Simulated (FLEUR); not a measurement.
# free-standing triangular Fe monolayer, spacing 2.671 A: a ladder in the k mesh, part 3 of 3

Two starts of free-standing triangular Fe monolayer, spacing 2.671 A are run at each rung of the k mesh. Which rung is enough?

FLEUR MaX-R8.1; PBE; all-electron FLAPW film, Dirac cores, scalar-relativistic bands.

So far, largest spin moment in the muffin-tin sphere (μB): step 3 (rung 1 (mesh 4×2×1), start antiferro q=(0,1/2,0) +-) 2.73; step 7 (rung 3 (mesh 8×4×1), start antiferro q=(0,1/2,0) +-) 2.95; step 8 (rung 4 (mesh 10×10×1), start ferro +) 3.10; step 9 (rung 4 (mesh 10×5×1), start antiferro q=(0,1/2,0) +-) 2.96; step 10 (rung 5 (mesh 16×16×1), start ferro +) 3.00.

## 11. Rung 5 (mesh 16×8×1), start antiferro q=(0,1/2,0) +-

The k list default-1 (kpts.xml, not shown) is a Γ-centred 16×8×1 mesh.

inp.xml reads:

```
<?xml version="1.0" encoding="UTF-8" standalone="no"?>
<fleurInput fleurInputVersion="0.39">
   <comment>
      Fe
   </comment>
   <calculationSetup>
      <cutoffs Kmax="3.6" Gmax="10.8" GmaxXC="10.8" numbands="0"/>
      <scfLoop itmax="120" minDistance="0.00002" maxIterBroyd="15" imix="Anderson" alpha="0.03" precondParam="0.0" spinf="2.0" sdNocoIR="T"/>
      <coreElectrons ctail="T" frcor="F" kcrel="0" coretail_lmax="0"/>
      <xcFunctional name="pbe" relativisticCorrections="F"/>
      <magnetism jspins="2"/>
      <soc l_soc="F" theta="0.0" phi="0.0" spav="F"/>
      <expertModes spex="0" secvar="F"/>
      <geometryOptimization l_f="F" forcealpha="1.0" forcemix="BFGS" epsdisp="0.00001" epsforce="0.00001"/>
      <ldaU l_linMix="F" mixParam="0.05" spinf="1.0"/>
   </calculationSetup>
   <cell>
      <bzIntegration valenceElectrons="32.0" mode="hist" fermiSmearingEnergy="0.00110248">
         <kPointListSelection listName="default-1"/>
         <xi:include xmlns:xi="http://www.w3.org/2001/XInclude" href="kpts.xml"> </xi:include>
      </bzIntegration>
      <xi:include xmlns:xi="http://www.w3.org/2001/XInclude" href="sym.xml"> </xi:include>
      <filmLattice scale="1.0" dVac="5.6" dTilda="8.1">
         <bravaisMatrixFilm>
            <row-1>    5.0474584788065995     0.0000000000000000</row-1>
            <row-2>   -5.0474584788065995     8.7424550880459755</row-2>
         </bravaisMatrixFilm>
         <vacuumEnergyParameters vacuum="1" spinUp="-.25" spinDown="-.25"/>
      </filmLattice>
   </cell>
   <atomSpecies>
      <species name="Iron (Fe) 2.800" element="Fe" atomicNumber="26">
         <mtSphere radius="2.4" gridPoints="793" logIncrement="0.015"/>
         <atomicCutoffs lmax="10" lnonsphr="8"/>
         <electronConfig flipSpins="F">
            <coreConfig>(1s1/2) (2s1/2) (2p1/2) (2p3/2)</coreConfig>
            <valenceConfig>(3s1/2) (3p1/2) (3p3/2) (4s1/2) (3d3/2) (3d5/2)</valenceConfig>
            <stateOccupation state="(3d3/2)" spinUp="1.4" spinDown="1.0"/>
            <stateOccupation state="(3d5/2)" spinUp="3.0" spinDown="0.6"/>
         </electronConfig>
         <energyParameters s="4" p="4" d="3" f="4"/>
         <lo type="SCLO" l="0" n="3" eDeriv="0"/>
         <lo type="SCLO" l="1" n="3" eDeriv="0"/>
      </species>
      <species name="Iron (Fe) -2.800" element="Fe" atomicNumber="26">
         <mtSphere radius="2.4" gridPoints="793" logIncrement="0.015"/>
         <atomicCutoffs lmax="10" lnonsphr="8"/>
         <electronConfig flipSpins="F">
            <coreConfig>(1s1/2) (2s1/2) (2p1/2) (2p3/2)</coreConfig>
            <valenceConfig>(3s1/2) (3p1/2) (3p3/2) (4s1/2) (3d3/2) (3d5/2)</valenceConfig>
            <stateOccupation state="(3d3/2)" spinUp="1.0" spinDown="1.4"/>
            <stateOccupation state="(3d5/2)" spinUp="0.6" spinDown="3.0"/>
         </electronConfig>
         <energyParameters s="4" p="4" d="3" f="4"/>
         <lo type="SCLO" l="0" n="3" eDeriv="0"/>
         <lo type="SCLO" l="1" n="3" eDeriv="0"/>
      </species>
   </atomSpecies>
   <atomGroups>
      <atomGroup species="Iron (Fe) 2.800">
         <filmPos label="                   1">.0000000000 .0000000000 .0000000000</filmPos>
         <force calculate="T" relaxXYZ="TTT"/>
      </atomGroup>
      <atomGroup species="Iron (Fe) -2.800">
         <filmPos label="                   2">.0000000000 1.000/2.000 .0000000000</filmPos>
         <force calculate="T" relaxXYZ="TTT"/>
      </atomGroup>
   </atomGroups>
   <output dos="F" band="F" slice="F">
      <bandDOS minEnergy="-.5*Htr" maxEnergy="0.5*Htr" sigma="0.015" storeEVData="T"/>
      <plotting iplot="0" polar="F">
         <plot TwoD="T" vec1="  1.0  0.0  0.0" vec2="  0.0  1.0  0.0" vec3="  0.0  0.0  1.0" zero="  0.0  0.0 -0.5" file="plot"/>
      </plotting>
      <moessbauerParams electricFieldGradient="F" isomerShift="F" coreHyperfine="F" valenceHyperfine="F"/>
   </output>
</fleurInput>
```

crystal.txt reads:

```
Fe
&input film=T cartesian=F /
2.67100000000  0.00000000000  0.00000000000
-2.67100000000  4.62630800000  0.00000000000
0.00000000000  0.00000000000  1.00000000000
1.8897261246
1.0 1.0 1.0

2
26 0.00000000000  0.00000000000  0.00000000000 : 2.800
26 0.00000000000  0.50000000000  0.00000000000 : -2.800

&kpt div1=16 div2=8 div3=1 gamma=T /
```

Started as:

```console
OMP_NUM_THREADS=1 inpgen -f crystal.txt > inpgen.log  # inp.xml is then edited as shown
OMP_NUM_THREADS=1 mpirun -n 2 fleur_MPI > fleur.log
```

Output:

```text
[banner, memory and clock lines left out]
Welcome to FLEUR        (www.flapw.de)
      MaX-Release 8.1          (www.max-centre.eu)

 ========== k-point set info ==========
 Selected k-point list: default-1
 k-point list type: mesh
 16 x 8 x 1
 Number of k points: 66

 [... set-up left out ...]
 Iteration:     1   Distance:      14.35520870 me/bohr^3
 Iteration:     2   Distance:      13.15802162 me/bohr^3
 Iteration:     3   Distance:       9.22762894 me/bohr^3
 Iteration:     4   Distance:       6.56336224 me/bohr^3
 Iteration:     5   Distance:       4.87092770 me/bohr^3
[...]
<sumOfEigenvalues value="    -1497.9950043285">
               <coreElectrons value="-1455.2541498673"/>
               <valenceElectrons value="-42.7408544612"/>
            </sumOfEigenvalues>
         [... left out ...]
            <freeEnergy value="-2545.4643929585"/>
            <extrapolationTo0K value="-2545.4641498418"/>
         </totalEnergy>
         <densityConvergence units="me/bohr^3">
            <chargeDensity spin="1" distance="0.0000051882"/>
            <chargeDensity spin="2" distance="0.0000050535"/>
            <overallChargeDensity distance="0.0000046212"/>
            <spinDensity distance="0.0000091408"/>
         </densityConvergence>
      </iteration>
```

Elapsed: 3.6 min, on 2 MPI ranks of Arm Neoverse N1, shared host; peak memory 0.3 GiB; 7.3 min of CPU time.

Numbers from this step:

```yaml
free_energy: -69265.6148 eV
program_s_band_gap_on_this_mesh_in_a_metal_only_a_level_spacing: 2.98e-7 eV
magnetization: 0 μB
final_state: antiferromagnetic
largest_moment: 2.988 μB
```

This start lies +174.8 meV a seeded atom from the first, a change of +25.2 meV since rung 4; its largest moment is 2.99 μB.

## 12. Another try

A slip in the input shows what the program catches and what it lets pass.

inp.xml reads:

```
<?xml version="1.0" encoding="UTF-8" standalone="no"?>
<fleurInput fleurInputVersion="0.39">
   <comment>
      Fe
   </comment>
   <calculationSetup>
      <cutoffs Kmax="400" Gmax="10.8" GmaxXC="10.8" numbands="0"/>
      <scfLoop itmax="100" minDistance="0.00002" maxIterBroyd="15" imix="Anderson" alpha="0.03" precondParam="0.0" spinf="2.0" sdNocoIR="T"/>
      <coreElectrons ctail="T" frcor="F" kcrel="0" coretail_lmax="0"/>
      <xcFunctional name="pbe" relativisticCorrections="F"/>
      <magnetism jspins="2"/>
      <soc l_soc="F" theta="0.0" phi="0.0" spav="F"/>
      <expertModes spex="0" secvar="F"/>
      <geometryOptimization l_f="F" forcealpha="1.0" forcemix="BFGS" epsdisp="0.00001" epsforce="0.00001"/>
      <ldaU l_linMix="F" mixParam="0.05" spinf="1.0"/>
   </calculationSetup>
   <cell>
      <bzIntegration valenceElectrons="16.0" mode="hist" fermiSmearingEnergy="0.00110248">
         <kPointListSelection listName="default-1"/>
         <xi:include xmlns:xi="http://www.w3.org/2001/XInclude" href="kpts.xml"> </xi:include>
      </bzIntegration>
      <xi:include xmlns:xi="http://www.w3.org/2001/XInclude" href="sym.xml"> </xi:include>
      <filmLattice scale="1.0" dVac="5.6" dTilda="8.1">
         <bravaisMatrixFilm>
            <row-1>    5.0474586386396352    -0.0000000370953238</row-1>
            <row-2>   -2.5237292871944734     4.3712274241576603</row-2>
         </bravaisMatrixFilm>
         <vacuumEnergyParameters vacuum="1" spinUp="-.25" spinDown="-.25"/>
      </filmLattice>
   </cell>
   <atomSpecies>
      <species name="Iron (Fe) 2.800" element="Fe" atomicNumber="26">
         <mtSphere radius="2.4" gridPoints="793" logIncrement="0.015"/>
         <atomicCutoffs lmax="10" lnonsphr="8"/>
         <electronConfig flipSpins="F">
            <coreConfig>(1s1/2) (2s1/2) (2p1/2) (2p3/2)</coreConfig>
            <valenceConfig>(3s1/2) (3p1/2) (3p3/2) (4s1/2) (3d3/2) (3d5/2)</valenceConfig>
            <stateOccupation state="(3d3/2)" spinUp="1.4" spinDown="1.0"/>
            <stateOccupation state="(3d5/2)" spinUp="3.0" spinDown="0.6"/>
         </electronConfig>
         <energyParameters s="4" p="4" d="3" f="4"/>
         <lo type="SCLO" l="0" n="3" eDeriv="0"/>
         <lo type="SCLO" l="1" n="3" eDeriv="0"/>
      </species>
   </atomSpecies>
   <atomGroups>
      <atomGroup species="Iron (Fe) 2.800">
         <filmPos label="                   1">.0000000000 .0000000000 .0000000000</filmPos>
         <force calculate="T" relaxXYZ="TTT"/>
      </atomGroup>
   </atomGroups>
   <output dos="F" band="F" slice="F">
      <bandDOS minEnergy="-.5*Htr" maxEnergy="0.5*Htr" sigma="0.015" storeEVData="T"/>
      <plotting iplot="0" polar="F">
         <plot TwoD="T" vec1="  1.0  0.0  0.0" vec2="  0.0  1.0  0.0" vec3="  0.0  0.0  1.0" zero="  0.0  0.0 -0.5" file="plot"/>
      </plotting>
      <moessbauerParams electricFieldGradient="F" isomerShift="F" coreHyperfine="F" valenceHyperfine="F"/>
   </output>
</fleurInput>
```

crystal.txt reads:

```
Fe
&input film=T cartesian=F /
2.67100008458  -0.00000001963  0.00000000000
-1.33550002529  2.31315393657  0.00000000000
0.00000000000  0.00000000000  1.00000000000
1.8897261246
1.0 1.0 1.0

1
26 0.00000000000  0.00000000000  0.00000000000 : 2.800

&kpt div1=16 div2=16 div3=1 gamma=T /
```

Output:

```text
[banner, memory and clock lines left out]
Welcome to FLEUR        (www.flapw.de)
      MaX-Release 8.1          (www.max-centre.eu)

 ========== k-point set info ==========
 Selected k-point list: default-1
 k-point list type: mesh
 16 x 16 x 1
 Number of k points: 30

 ------------Calculation Setup---------------------------
 Number of PE/node        :            2
 Number of OMP-threads    :            1
 k-points in parallel     :            2
 pe's per k-point         :            1
 No of k-point loops      :           15
 Eigenvalue solver        :       lapack
 Number of basis functions:     ********
 Approximate size of matrices (H+S) per k-point: 555915228.211 GB
```

Wall time 93 s (2 MPI ranks); peak memory 66 GiB.

The run ended with an error.

The fault in the input: a cutoff typed in eV.

Kmax is a wavevector in 1/bohr, usually 3.5 to 5.

## 13. Side by side

Ladder, by row:

```csv
rung,mesh,state from the first start,state from the second start,second less first (meV a seeded atom),"moment, first (μB)","moment, second (μB)","CPU time (s), all starts"
2,6x6x1,ferromagnetic,antiferromagnetic,156.2,3.054,2.988,200.3
3,8x8x1,ferromagnetic,antiferromagnetic,214.2,3.103,2.954,260.9
4,10x10x1,ferromagnetic,antiferromagnetic,149.6,3.1,2.957,254.8
5,16x16x1,ferromagnetic,antiferromagnetic,174.8,3.003,2.988,498.7
```

## 14. Summary of results

```
range of the moment in the table, first start : 3.00 to 3.10 μB
range of CPU time                             : 3.3 min to 8.3 min
range of the energy difference                : 150 to 214 meV a seeded atom
```

Only the last rung can serve as the reference, and the rung before it is still 25 meV away, so convergence is not shown. The first start ends lower on every rung, so the sign of the difference is steady; whether functional and cell give the true order is another matter. Rung 1 gave no pair of finished runs and is missing from the table. Differences are of free energies, so a wide smearing enters them.

[Logs and program files are shortened in this print: banners, set-up blocks, solver, clock and traceback lines can be left out without a mark of their own.]

[Logs are printed without paths, hosts, clocks, repeated set-up lines and the standing remarks that a program may print on its own settings, such as how far it seeks lower states.]

[Hosts, paths, dates, database ids (printed as entryN), source tags and the programs' standing remarks are cut or masked in the printed files.]

[Where a cell is said to come from a database of computed structures, the database is the Materials Project.]
